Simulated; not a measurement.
# Resistivity from frozen vibrations: W(100) with 4 thermally displaced layers, 2x2

Aim: the resistivity of W at 80 K from frozen thermal displacements between perfect leads.

Main program and level: unnamed code; plane-wave DFT, PBE, PAW files; ballistic transport by layer matching (Landauer), zero bias; PAW set soft_1.

**1. Starting point**

The cell holds 56 atoms: 56 W. Cell: a = 6.330 Å, b = 6.330 Å, c = 22.154 Å, α = 90.0°, β = 90.0°, γ = 90.0°. It derives from W. Regions: lead, 40 atoms (40 W); scattering region, 16 atoms (16 W). The structure is stacked along c, and the current runs across the ab planes.

**2. With 4 displaced layers**

Each atom of 4 layers is moved at random, by amounts drawn from a normal law 0.0249 Å wide in each direction from the Debye model (400 K) at 80 K. The layers about the cell's end stay perfect and serve as the lead. Disorder leaves little or no symmetry, which makes such runs dear. Energies from -0.05 to 0.05 eV in steps of 0.05 eV are too few for the program's thermal sum, so it prints no conductance; for a metal the transmission near the Fermi level serves, at a fraction of the cost.

File input.yaml:

```yaml
crystal:
  lattice:
    - [6.3296, 0.0, 0.0]
    - [0.0, 6.3296, 0.0]
    - [0.0, 0.0, 22.1536]
  atoms:
    - { symbol: W, position: [0.0, 0.0, 0.0357142857] }
    - { symbol: W, position: [0.0, 0.5, 0.0357142857] }
    - { symbol: W, position: [0.5, 0.0, 0.0357142857] }
    - { symbol: W, position: [0.5, 0.5, 0.0357142857] }
    - { symbol: W, position: [0.25, 0.25, 0.1071428571] }
    - { symbol: W, position: [0.25, 0.75, 0.1071428571] }
    - { symbol: W, position: [0.75, 0.25, 0.1071428571] }
    - { symbol: W, position: [0.75, 0.75, 0.1071428571] }
    - { symbol: W, position: [0.0, 0.0, 0.1785714286] }
    - { symbol: W, position: [0.0, 0.5, 0.1785714286] }
    - { symbol: W, position: [0.5, 0.0, 0.1785714286] }
    - { symbol: W, position: [0.5, 0.5, 0.1785714286] }
    - { symbol: W, position: [0.25, 0.25, 0.25] }
    - { symbol: W, position: [0.25, 0.75, 0.25] }
    - { symbol: W, position: [0.75, 0.25, 0.25] }
    - { symbol: W, position: [0.75, 0.75, 0.25] }
    - { symbol: W, position: [0.0, 0.0, 0.3214285714] }
    - { symbol: W, position: [0.0, 0.5, 0.3214285714] }
    - { symbol: W, position: [0.5, 0.0, 0.3214285714] }
    - { symbol: W, position: [0.5, 0.5, 0.3214285714] }
    - { symbol: W, position: [0.2499731066, 0.254121179, 0.3936918328] }
    - { symbol: W, position: [0.2528519558, 0.7563770103, 0.3915002348] }
    - { symbol: W, position: [0.7475301704, 0.2447973767, 0.3927358627] }
    - { symbol: W, position: [0.7539345315, 0.7499135385, 0.3934152774] }
    - { symbol: W, position: [0.9924727141, 0.0005793449, 0.4632649103] }
    - { symbol: W, position: [0.0069939725, 0.503493655, 0.4653542484] }
    - { symbol: W, position: [0.499772086, 0.0024143109, 0.4650261982] }
    - { symbol: W, position: [0.4986432595, 0.4980406516, 0.4641565325] }
    - { symbol: W, position: [0.2476148812, 0.2476586581, 0.5353953344] }
    - { symbol: W, position: [0.2471304698, 0.7530188732, 0.5339178212] }
    - { symbol: W, position: [0.7532443423, 0.2475356422, 0.5350998066] }
    - { symbol: W, position: [0.7446784701, 0.7494317723, 0.5354355319] }
    - { symbol: W, position: [0.0007542215, 0.9978972485, 0.6072483838] }
    - { symbol: W, position: [0.0071684976, 0.5016112142, 0.6064971441] }
    - { symbol: W, position: [0.5037546818, 0.9994926006, 0.6078112886] }
    - { symbol: W, position: [0.5024138584, 0.4984594349, 0.6049702347] }
    - { symbol: W, position: [0.25, 0.25, 0.6785714286] }
    - { symbol: W, position: [0.25, 0.75, 0.6785714286] }
    - { symbol: W, position: [0.75, 0.25, 0.6785714286] }
    - { symbol: W, position: [0.75, 0.75, 0.6785714286] }
    - { symbol: W, position: [0.0, 0.0, 0.75] }
    - { symbol: W, position: [0.0, 0.5, 0.75] }
    - { symbol: W, position: [0.5, 0.0, 0.75] }
    - { symbol: W, position: [0.5, 0.5, 0.75] }
    - { symbol: W, position: [0.25, 0.25, 0.8214285714] }
    - { symbol: W, position: [0.25, 0.75, 0.8214285714] }
    - { symbol: W, position: [0.75, 0.25, 0.8214285714] }
    - { symbol: W, position: [0.75, 0.75, 0.8214285714] }
    - { symbol: W, position: [0.0, 0.0, 0.8928571429] }
    - { symbol: W, position: [0.0, 0.5, 0.8928571429] }
    - { symbol: W, position: [0.5, 0.0, 0.8928571429] }
    - { symbol: W, position: [0.5, 0.5, 0.8928571429] }
    - { symbol: W, position: [0.25, 0.25, 0.9642857143] }
    - { symbol: W, position: [0.25, 0.75, 0.9642857143] }
    - { symbol: W, position: [0.75, 0.25, 0.9642857143] }
    - { symbol: W, position: [0.75, 0.75, 0.9642857143] }
kpoints:
  mp_grid: { grid: [4, 4, 1] }
hamiltonian:
  xc: pbe
  pseudopotentials: { kind: paw, paw: { folder: soft_1 } }
scf:
  occupations: { method: fermi_dirac, width: 0.1 }
output:
  transmission: { leads: [[0, 4]], kmesh: [8, 8], e_range: [-0.05, 0.05], de: 0.05 }
  write_potential: true
  write_density: true
  volumetric_format: npy
  elf: true
```

Launch:

```
$ dft run input.yaml --threads 4 --pin off --max-ram 15360MiB --backend cpu --events-out ev --progress --plain --runs-dir out
```

Numbers of over 12 decimals in the logs are rounded to 6 here.

The log of the run:

```text
Engine: dft, aarch64-unknown-linux-gnu
Pseudopotentials: kind: paw
Pseudopotential: W, paw, valence charge 14, recommended cutoff 420 eV (normal), soft_1/W.paw
Functional definition: PBE
  parameter kappa = 0.804
  parameter beta = 0.066725
  exchange = pbe_x(kappa = kappa, mu = beta*pi^2/3)
  correlation = pbe_c(beta = beta)
Crystal: 56 atoms, lattice volume = 887.558 Å³
Basis set: ecut = 420 eV, 17351 PW (Γ)
Bands: 471, of which v1, the nominal top of the filled ones, is band 392 counted from 1 (391 counted from 0)
Symmetry: 1 space group operations
Space group: P1 (ITA 1), of the structure as read, at distance tolerance 9.6e-5 Å
k-points: 10 of 16 (time reversal used)
Non-local potential: W, projectors of the file, l = 0: 3, l = 1: 2, l = 2: 2, l = 3: 1
PAW form: soft (Blöchl's): semilocal exchange-correlation on the pseudo side does not see the compensation charge
PAW one-centre angular grid: W, 590 points (default); XC on 64 Gauss nodes
Initial density: superposition of atomic densities (chi_scale 0.1, normalization cell)
Initial wavefunctions: pseudopotential atomic-orbital guess
Functional: x = pbe(κ = 0.804, μ = 0.219515), c = pbe(β = 0.066725)
SCF iter   1: F=—  HF=-581622.187439 eV  |F-HF|=—  |Δ(HF+E_count)|=         —  Δρ=6.31e-2  dr2=3.04e1  ethr=3.10e-3  ⟨swp⟩=5.2  Hψ=16903  notcnv=0
preconditioner: auto → Kerker (q_TF=auto, 2.672 Å⁻¹)  [metal: Δε(μ)=0.005 eV  Ē_g=5.404 eV  σ=0.100 eV  W_gap=0.01  n_scr=294 (ndim 8)  ℏωp=22.8 eV  f_vac=0.000  D(μ)=25.72/eV (n_scr^D=188)]
SCF iter   2: F=—  HF=-581615.019361 eV  |F-HF|=—  |Δ(HF+E_count)|=    7.17e0  Δρ=3.77e-2  dr2=1.05e1  ethr=3.10e-3  ⟨swp⟩=2.0  Hψ=6039  notcnv=0  defer=9
SCF iter   3: F=—  HF=-581611.420104 eV  |F-HF|=—  |Δ(HF+E_count)|=    3.60e0  Δρ=2.96e-3  dr2=3.12e-2  ethr=1.34e-3  ⟨swp⟩=2.0  Hψ=8559  notcnv=0  defer=9
SCF iter   4: F=—  HF=-581611.437130 eV  |F-HF|=—  |Δ(HF+E_count)|=   1.70e-2  Δρ=3.07e-4  dr2=3.89e-4  ethr=3.97e-6  ⟨swp⟩=2.7  Hψ=9242  notcnv=0
SCF iter   5: F=—  HF=-581611.437369 eV  |F-HF|=—  |Δ(HF+E_count)|=   2.39e-4  Δρ=4.56e-5  dr2=2.55e-5  ethr=4.96e-8  ⟨swp⟩=3.0  Hψ=10223  notcnv=0
SCF iter   6: F=—  HF=-581611.436611 eV  |F-HF|=—  |Δ(HF+E_count)|=   7.58e-4  Δρ=5.84e-6  dr2=2.54e-6  ethr=3.25e-9  ⟨swp⟩=1.0  Hψ=4710  notcnv=0
SCF iter   7: F=-581611.436611 eV  HF=-581611.436611 eV  |F-HF|=8.72e-8  |Δ(HF+E_count)|=   7.28e-8  Δρ=1.44e-6  dr2=9.67e-8  ethr=1.28e-11  ⟨swp⟩=7.1  Hψ=12403  notcnv=0
SCF 1 converged in 7 iterations: F = -581611.436611 eV  dr2 = 9.67e-8
  greatest PAW one-centre occupation: 0.999 electrons in one spin orbital (limit 2), on the W atom at site 24 (counted from 0), in its partial waves of l = 0
transmission: 99 of 952 steps passed
transmission: 192 of 952 steps passed
[...]
transmission: 952 of 952 steps passed
SCF converged after 7 iterations
Free energy (F): -581611.436611 eV
Harris-Foulkes:  -581611.436611 eV  (|F-HF|=8.72e-8)
Internal energy: -581610.457317 eV  (E = F + TS)
E sigma→0 (E₀):  -581610.946964 eV
Entropy (-TS):   -0.979294 eV (-17.487 meV/atom)
Fermi energy:    22.484844 eV
--- Per-component energies (eV) ---
  E_band       = -4714.381712
  E_kinetic    = 23621.388394
  E_local      = -30319.008961  (includes V_loc(G=0)·N_el)
  E_nonlocal   = -1426.925485
  E_hartree    = 12736.693423
  E_xc         = -14996.387216
  E_vxc        = -12961.775657  (∫ρ·V_xc dr)
  E_paw        = -480360.729524  (= ΣΔE_a)
  E_vpaw       = -9101.458119  (= ΣTr[D̂ρ^β])
  E_aug_tail   = 0.008254  (compensation charges beyond the density's cutoff)
  E_ewald      = -90865.496200
  E_smearing   = -0.979294  (= −TS)
  E_closure    = 0.000000  (closes the sum)
  Σ components = -581611.436611   (vs F -581611.436611, Δ=0.00e0)
--- Band table (eV; the first three rows and the last of 10) ---
  k-point 0: bands = [... 388 lower, 22.4043, 22.4065, 22.4106, 22.4139, 22.5623, 22.5779, 22.5901, 22.5909, ... 75 higher]
  k-point 1: bands = [... 388 lower, 22.1713, 22.1751, 22.3905, 22.3940, 22.4548, 22.4622, 22.5760, 22.5789, ... 75 higher]
  k-point 2: bands = [... 388 lower, 22.4404, 22.4489, 22.4515, 22.4798, 22.7226, 22.7514, 22.8642, 22.8784, ... 75 higher]
  k-point 9: bands = [... 388 lower, 21.7079, 21.7212, 21.7471, 21.7592, 22.5308, 22.5427, 22.5449, 22.5646, ... 75 higher]
--- Transmission ---
  basis      : 349 plane waves across, 28 finite elements along
  points     : 34, standing for a mesh of 8 x 8
  energies   : 3 from -0.050000 to 0.050000 eV about the Fermi level, 0.050000 eV apart; the leads are filled to 0.000000 eV, and channels, transmission and decay are at 0.000000 eV
  crystal 0  : W4, at the sites [0, 4], period 1.5824 Å, over 15.82 Å; its Hamiltonian steps by up to 1.1 meV
    offset         : up to 0.0000 Å between an atom of the period and one for which it stands
    channels       : 5.656250e0 a spin
    conductance    : none, the energies end too early or step too widely for 300 K: set another output.transmission.e_range or a lower de, or, where they end at an eighth of basis.ecutwfc, a higher one
    slowest decay  : 0.0290 /Å at (0.5000, 0.5000)
  junction   : crystal 0 to crystal 0, 0.70 to 21.27 Å
    transmission   : 5.494049e0 a spin
    conductance    : none, the energies end too early or step too widely for 300 K: set another output.transmission.e_range or a lower de, or, where they end at an eighth of basis.ecutwfc, a higher one
```

Elapsed: 18 min, on 4 threads of Arm Neoverse V1, shared host; peak memory 7.8 GiB; 61 min of CPU time.

In the SCF lines HF is the Harris–Foulkes energy and dr2 the Hartree energy of the density residual, in eV; the loop may stop once dr2 is under the threshold and the program's other checks hold. Hψ counts applications of the Hamiltonian.

Numbers from this step:

* free energy: -581611.4366 eV
* energy at zero smearing: -581610.9470 eV
* Fermi energy: 22.48 eV
* cell area: 40.06 Å²
* transmission per spin nearest the Fermi level: 5.494
* open channels per spin nearest the Fermi level: 5.656
* step of the lead's potential: 1.1 meV

Per spin. Table of transmission, zone mean by energy, zero at the Fermi level:

| energy (eV) | transmission, zone mean |
| --- | --- |
| -0.0500 | 5.13 |
| 0.0000 | 5.49 |
| 0.0500 | 5.41 |

Per spin. The open channels, zone mean, lead by energy, zero at the Fermi level:

| energy (eV) | open channels, zone mean, lead |
| --- | --- |
| -0.0500 | 5.28 |
| 0.0000 | 5.66 |
| 0.0500 | 5.53 |

Transmission over k1 and k2. At 0.0000 eV from the Fermi level.

Ten even steps from '0' (0.0) to '9' (13.9):
```
10224220
12146412
22489942
54699964
22499842
12146412
10224220
01125211
```
Columns: k1 (b1) from -0.5 to 0.375; rows upwards: k2 (b2) from -0.5 to 0.375.

Open channels over k1 and k2. At 0.0000 eV from the Fermi level.

Values, 8 rows by 8 columns:
```
 2.0  1.0  3.0  4.0  7.0  4.0  3.0  1.0
 2.0  3.0  2.0  7.0 10.0  7.0  2.0  3.0
 4.0  4.0  7.0 13.0 14.0 13.0  7.0  4.0
 8.0  7.0 10.0 14.0 14.0 14.0 10.0  7.0
 4.0  4.0  7.0 13.0 14.0 13.0  7.0  4.0
 2.0  3.0  2.0  7.0 10.0  7.0  2.0  3.0
 2.0  1.0  3.0  4.0  7.0  4.0  3.0  1.0
 0.0  2.0  2.0  4.0  8.0  4.0  2.0  2.0
```
Columns: k1 (b1) from -0.5 to 0.375; rows upwards: k2 (b2) from -0.5 to 0.375.

Electrostatic potential energy in the ca plane at fractional y = 0.000, with atoms of W within 0.2 Å of it. With pseudopotentials it is smooth inside the atoms' cores, unlike the true potential.

Values in eV, 9 rows by 16 columns, each cell a mean:
```
 -8 -13  20  -2 -17  17   3 -20  12  12 -19   6  17 -18  -1  20
 17  16  23  19  14  22  20  12  21  22  14  21  22  14  19  23
 20  20  23  21  19  23  22  18  22  22  18  22  23  19  21  23
 -3  -8  21   3 -12  19  10 -14  15  15 -15   8  19 -12   3  21
-15 -18  19  -8 -22  15   0 -23   7   8 -23   0  14 -22  -7  19
  5   1  22  10  -2  21  15  -5  18  19  -3  15  21  -3  10  22
 22  22  23  22  21  23  23  21  23  23  21  23  23  21  22  23
 11   8  22  14   6  22  18   7  21  20   4  18  22   5  15  22
-13 -17  19  -6 -21  16   1 -22  11   9 -22   2  15 -21  -6  19
```
Columns run along c (16.0 Å, from fractional 0.14 to 0.86 of the cell; values clipped at the 3rd and 97th percentile), rows up along a (6.3 Å). Atoms in or near the plane, at fractional coordinates: W at (0.18, 0.00), W at (0.18, 0.50), W at (0.32, 0.00), W at (0.32, 0.50), W at (0.46, 0.99), W at (0.47, 0.50), W at (0.61, 0.00), W at (0.61, 0.50), W at (0.75, 0.00), W at (0.75, 0.50).

ELF in the ca plane at fractional y = 0.000, with atoms of W within 0.2 Å of it. It is the smooth field of the valence electrons, not physical close to the nuclei.

Ten even steps from '0' (0.15) to '9' (0.66), each cell a mean:
```
29679124149587133177494142197693141395781340
25875256326873266248872365257752464268742563
41012466531012566521113566421014666410125665
65335655664236655653246655653356556643356556
65335655664235655664246655653246656642356556
41112466531012566521113566421114666311124665
26885256327874256237872365258862464268842563
29669124159487133078595142196593141395781240
39239113058067023076085032194293040481481230
28998135239996145159994254179982252399971451
22332366423332466423332566323322565223323664
53113565652114666641025666631135656531146656
65446655665346655664457655664456546654466556
53113566652014666642125666631135656521135666
23442366423432466422322566324432565234323664
28998135249896144169993253189982252399971451
39239113058067022086184031193283040481481230
```
Columns run along c (16.0 Å, from fractional 0.14 to 0.86 of the cell), rows up along a (6.3 Å). Atoms in or near the plane, at fractional coordinates: W at (0.18, 0.00), W at (0.18, 0.50), W at (0.32, 0.00), W at (0.32, 0.50), W at (0.46, 0.99), W at (0.47, 0.50), W at (0.61, 0.00), W at (0.61, 0.50), W at (0.75, 0.00), W at (0.75, 0.50).

Valence density in the ca plane at fractional y = 0.000, with atoms of W within 0.2 Å of it. It is the smooth field of the valence electrons, not physical close to the nuclei.

Ten even steps from '0' (0.3 e/Å³) to '9' (5.6 e/Å³), each cell a mean:
```
16995000027983000049982000059961000169940000
02441000002431000014530000014420000024410000
00000000000000000000000000000000000000000000
00000000000000000000000000000000000000000000
00000000000000000000000000000000000000000000
00000000000000000000000000000000000000000000
02442000003531000013530000024520000024410000
16995000027993000038982000059961000169940000
17996100028994000049992000069971000279950000
04773000015862000026861000037740000148730000
00110000001210000001210000001100000011100000
00000000000000000000000000000000000000000000
00000000000000000000000000000000000000000000
00000000000000000000000000000000000000000000
01210000001210000001110000002210000012100000
04773000015862000026751000037841000148730000
17996100028994000049982000169971000279950000
```
Columns run along c (16.0 Å, from fractional 0.14 to 0.86 of the cell), rows up along a (6.3 Å). Atoms in or near the plane, at fractional coordinates: W at (0.18, 0.00), W at (0.18, 0.50), W at (0.32, 0.00), W at (0.32, 0.50), W at (0.46, 0.99), W at (0.47, 0.50), W at (0.61, 0.00), W at (0.61, 0.50), W at (0.75, 0.00), W at (0.75, 0.50).

Over the solved energies the transmission per spin lies between 5.13 and 5.49, out of 5.49 channels of the lead on average (up to 5.66).

[end of part 1 of 2]

[Logs are printed without paths, hosts, clocks, repeated set-up lines and the standing remarks that a program may print on its own settings, such as how far it seeks lower states.]

[Hosts, paths, dates, database ids (printed as entryN), source tags and the programs' standing remarks are cut or masked in the printed files.]
